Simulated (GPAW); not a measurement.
## GaS (GaSe-type monolayer): G0W0 on several meshes in GPAW

Aim: the GW shift of GaS (GaSe-type monolayer) against the k mesh.

Method: LDA and many-body steps on it, plane waves, in GPAW 26.7.0.

This is a report of a sequence of runs, with most program output left out.

## Step 1: Starting point

The cell holds 4 atoms: 2 Ga and 2 S. Its edges and angles: a = 3.550 Å, b = 3.550 Å, c = 15.300 Å, α = 90.0°, β = 90.0°, γ = 120.0°. Vacuum lies along c.

Coordinates:

```
Ga S
1.0
     3.54969    0.00000    0.00000
    -1.77484    3.07412    0.00000
     0.00000    0.00000   15.30000
Ga S
2 2
Direct
  0.33333 0.66667 0.57908
  0.33333 0.66667 0.42092
  0.66667 0.33333 0.65060
  0.66667 0.33333 0.34940
```

The structure was relaxed with LDA. The runs that relaxed it are not among those shown.

## Step 2: Empty states on the mesh, 9×9×1 mesh, 281 bands

This step: GPAW 26.7.0; DFT, LDA, plane waves, PAW.

The sums over transitions need many empty states on a uniform mesh; this step solves for them.

The input, run.py:

```python
import json
import numpy as np
from gpaw.mpi import world
from gpaw import GPAW

calc = GPAW('gs.gpw').fixed_density(kpts={'size': (9, 9, 1), 'gamma': True},
    parallel={'domain': 1, 'band': 1},
    txt='nscf.txt')
calc.diagonalize_full_hamiltonian(nbands=281)
calc.write('full.gpw', mode='all')
res = {}
kpts = calc.get_ibz_k_points()
res['kpts'] = kpts
res['eigenvalues'] = [calc.get_eigenvalues(kpt=k) for k in range(len(kpts))]
res['n_electrons'] = calc.get_number_of_electrons()

if world.rank == 0:
    with open('result.json', 'w') as f:
        json.dump(res, f, default=lambda x: x.tolist())
```

Launch:

```sh
mpirun -n 12 gpaw python run.py
```

The job ended after 55 s (12 MPI ranks of AMD EPYC 7R43, shared host; peak memory 12 GiB; 10 min of CPU time).

Numbers from this step:

```
gap                                                           : 2.494 eV
k of the valence top                                          : 0.2222, -0.1111, 0
k of the conduction bottom                                    : 0.4444, 0, 0
least direct gap                                              : 2.840 eV
k points computed                                             : 12
lowest point of the top converged band, above the valence top : 77.0313 eV
```

On this mesh the gap is 2.494 eV.

## Step 3: 9×9×1

G0W0 replaces the xc potential by the self-energy, built once from these orbitals. Only a window of levels is corrected, while the sums run over the empty bands that the input names.

This step: G0W0 on LDA, plane waves, PAW.

The input, run.py:

```python
import json
import numpy as np
from gpaw.mpi import world
from gpaw.response.g0w0 import G0W0

gw = G0W0('full.gpw',
    filename='gw',
    kpts=[0, 2, 9],
    bands=(7, 11),
    ecut=48,
    nbands=126,
    truncation='2D',
    integrate_gamma='sphere',
    q0_correction=True,
    frequencies={'type': 'nonlinear', 'domega0': 0.15, 'omega2': 15.0},
    eta=0.1,
    nblocksmax=True)
gw.calculate()
res = {mode: {k: v for k, v in r.items() if k != 'sigma_eskwn'}
       for mode, r in gw.all_results.items()}

if world.rank == 0:
    with open('result.json', 'w') as f:
        json.dump(res, f, default=lambda x: x.tolist())
```

Launch:

```sh
mpirun -n 16 gpaw python run.py
```

Wall time 81 s (16 MPI ranks); peak memory 5.2 GiB.

This step gave:

* G0W0 gap on the points computed: 3.964 eV
* least direct G0W0 gap on the computed points: 4.839 eV
* Z at the valence top: 0.7700
* Z at the conduction bottom: 0.7915
* starting gap on the mesh: 2.494 eV
* k of the valence top: 0.2222, -0.1111, 0
* k of the conduction bottom: 0.4444, 0, 0

The gap on the mesh goes from 2.49 eV to 3.96 eV, a correction of +1.47 eV.

## Step 4: Empty states on the mesh, 6×6×1 mesh, 136 bands

This step: DFT, LDA, plane waves, PAW.

The input, run.py:

```python
import json
import numpy as np
from gpaw.mpi import world
from gpaw import GPAW

calc = GPAW('gs.gpw').fixed_density(kpts={'size': (6, 6, 1), 'gamma': True},
    nbands=158,
    convergence={'bands': 136},
    txt='nscf.txt')
calc.write('full.gpw', mode='all')
res = {}
kpts = calc.get_ibz_k_points()
res['kpts'] = kpts
res['eigenvalues'] = [calc.get_eigenvalues(kpt=k) for k in range(len(kpts))]
res['n_electrons'] = calc.get_number_of_electrons()

if world.rank == 0:
    with open('result.json', 'w') as f:
        json.dump(res, f, default=lambda x: x.tolist())
```

Launch:

```sh
mpirun -n 16 gpaw python run.py
```

It took 14 s on 16 MPI ranks; peak memory 2.6 GiB; 3.4 min of CPU time.

This step gave:

| Quantity | Value |
| --- | --- |
| gap | 2.485 eV |
| k of the valence top | 0.1667, 0, 0 |
| k of the conduction bottom | 0.5, 0.5, 0 |
| least direct gap | 2.840 eV |
| k points computed | 7 |
| lowest point of the top converged band, above the valence top | 46.02 eV |

On this mesh the gap is 2.485 eV.

## Step 5: 6×6×1

This step: G0W0 on LDA, plane waves, PAW.

The input, run.py:

```python
import json
import numpy as np
from gpaw.mpi import world
from gpaw.response.g0w0 import G0W0

gw = G0W0('full.gpw',
    filename='gw',
    kpts=[0, 1, 6],
    bands=(7, 11),
    ecut=48,
    nbands=126,
    truncation='2D',
    integrate_gamma='sphere',
    q0_correction=True,
    frequencies={'type': 'nonlinear', 'domega0': 0.15, 'omega2': 15.0},
    eta=0.1,
    nblocksmax=True)
gw.calculate()
res = {mode: {k: v for k, v in r.items() if k != 'sigma_eskwn'}
       for mode, r in gw.all_results.items()}

if world.rank == 0:
    with open('result.json', 'w') as f:
        json.dump(res, f, default=lambda x: x.tolist())
```

Launch:

```sh
mpirun -n 16 gpaw python run.py
```

Wall time 21 s (16 MPI ranks); peak memory 4.6 GiB; 5.5 min of CPU time.

Numbers from this step:

```
G0W0 gap on the points computed              : 3.946 eV
least direct G0W0 gap on the computed points : 4.825 eV
Z at the valence top                         : 0.7689
Z at the conduction bottom                   : 0.7910
starting gap on the mesh                     : 2.485 eV
k of the valence top                         : 0.1667, 0, 0
k of the conduction bottom                   : 0.5, 0.5, 0
```

Against G0W0 in GPAW (9×9×1 mesh, 126 bands, screening to 48 eV, full frequency, Hilbert transform), the gap moves by −0.017 eV.

## Step 6: Side by side

Times are wall times on 16 MPI ranks of AMD EPYC 7R43, shared host, good to a factor of about two.

| run | mesh | bands | screening cutoff (eV) | DFT gap (eV) | gap on the mesh (eV) | direct (eV) | time |
| --- | --- | --- | --- | --- | --- | --- | --- |
| 9×9×1 | 9×9×1 | 126 | 48 | 2.494 | 3.964 | 4.839 | 81 s |
| 6×6×1 | 6×6×1 | 126 | 48 | 2.485 | 3.946 | 4.825 | 21 s |

## Step 7: Results

- 9×9×1: 3.964 eV
- 6×6×1: 3.946 eV
- known limits: not at the basis limit; no spin-orbit coupling

6×6×1: −0.017 eV against 9×9×1, −0.010 eV of it in the start. Bands and cutoff are finite, so the gap is not at the basis limit. The miss can reach some tenths of an eV and take either sign; the mesh is an error of its own. These stock PAW sets were not made for GW; the filled d or f shell of Ga lies in the frozen core, which bears on start and correction. In the G0W0 runs levels were corrected at 3 k points alone, so a gap called «on the mesh» is the least over those, and an edge elsewhere would be missed. The many-body steps are scalar-relativistic: spin-orbit coupling is not in them.

[Paths, hosts, dates, memory and timing lines, banners, echoed tables and standing remarks are left out of the program output.]

[Logs are printed without paths, hosts, clocks, repeated set-up lines and the standing remarks that a program may print on its own settings, such as how far it seeks lower states.]

[Runs of the session that timed out or met a known fault of the program may be left out.]

[Hosts, paths, dates, database ids (printed as entryN), source tags and the programs' standing remarks are cut or masked in the printed files.]
